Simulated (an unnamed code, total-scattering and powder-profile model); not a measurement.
**Cell from a noisy scan: Sr2SnS2O2**

Simulated profile: kinematic lines, pseudo-Voigt shape with a Gaussian part from the instrument and a Lorentzian part 0.9λ/(D cos θ) + 4ε tan θ from the sample; no absorption or asymmetry.

Set-up: Cu Kα1+Kα2 X-rays, λ = 1.5406 Å (Kα1); 10° to 70° in steps of 0.02°; instrument width H² = U tan²θ + V tan θ + W with U = 0.0193, V = -0.008, W = 0.00403 deg²; strongest peak 3000 counts, Poisson noise, background 1 % of it at low angle. The phase is pure Sr2SnS2O2. The structure is made up (other elements in a known structure type) and was relaxed with DFT (PBE) in that symmetry; it need not be stable. Peaks picked from the smoothed scan:

```csv
2θ (°),height,FWHM (°)
14.672,33.9,0.239
18.645,5.3,0.275
24.319,83.7,0.263
28.088,100.0,0.278
34.660,67.5,0.297
37.829,9.5,0.319
38.661,7.8,0.281
41.280,9.5,0.332
45.177,55.2,0.350
49.799,19.3,0.359
51.886,11.8,0.422
54.994,7.9,0.344
56.166,12.0,0.354
58.094,25.2,0.429
61.447,1.7,0.374
64.794,2.3,0.375
66.660,2.0,0.706
69.473,16.8,0.437
```

Picked widths are read at half the prominence, so those of peaks with close neighbours or at the end of the range are artefacts. Each line has a Kα2 partner, which isn't picked apart here.

Q: What cell do the peaks give, and how far can it be trusted?

On tetragonal axes (1/d² = (h² + k²)/a² + l²/c²) the peaks free of neighbours at other d are 14.672° = 002, 18.645° = 101, 24.319° = 110, 28.088° = 103, 34.660° = 200, 37.829° = 202, 38.661° = 114, 41.280° = 105, 49.799° = 220, 54.994° = 215, 56.166° = 310, 61.447° = 008, 64.794° = 314. Least squares on the picked positions gives a = 5.1730 Å, c = 12.0587 Å, r.m.s. 0.0156° in 2θ. The other picked peaks are weak, overlap or lie at the end of the range, and are left out of the fit. Where Kα1 and Kα2 aren't resolved the maximum lies above the Kα1 position, which biases the cell low.

The simulation used a = 5.1760 Å, c = 12.0645 Å in I4/mmm, with crystallites of 40 nm and microstrain 0.0005; 27 lines above 0.2 % of the strongest lie in the range and 18 maxima were picked. The fitted edges miss the true ones by up to 0.0057 Å.

All indices obey h+k+l=2n, so the lattice is body-centred (I). The space group sets no further condition on zones or rows. Absences alone leave I4, I-4, I4/m, I422, I4mm, I-4m2, I-42m and I4/mmm; intensities must choose among them.

Run time: 78 s on 4 threads of Arm Neoverse V1, shared host (unnamed code, cell relaxation, PBE, Sr2SnS2O2, 7 atoms, k-mesh 9×9×9, cutoff 420 eV).

[Logs are printed without paths, hosts, clocks, repeated set-up lines and the standing remarks that a program may print on its own settings, such as how far it seeks lower states.]

[A formula made up here can match a known compound.]
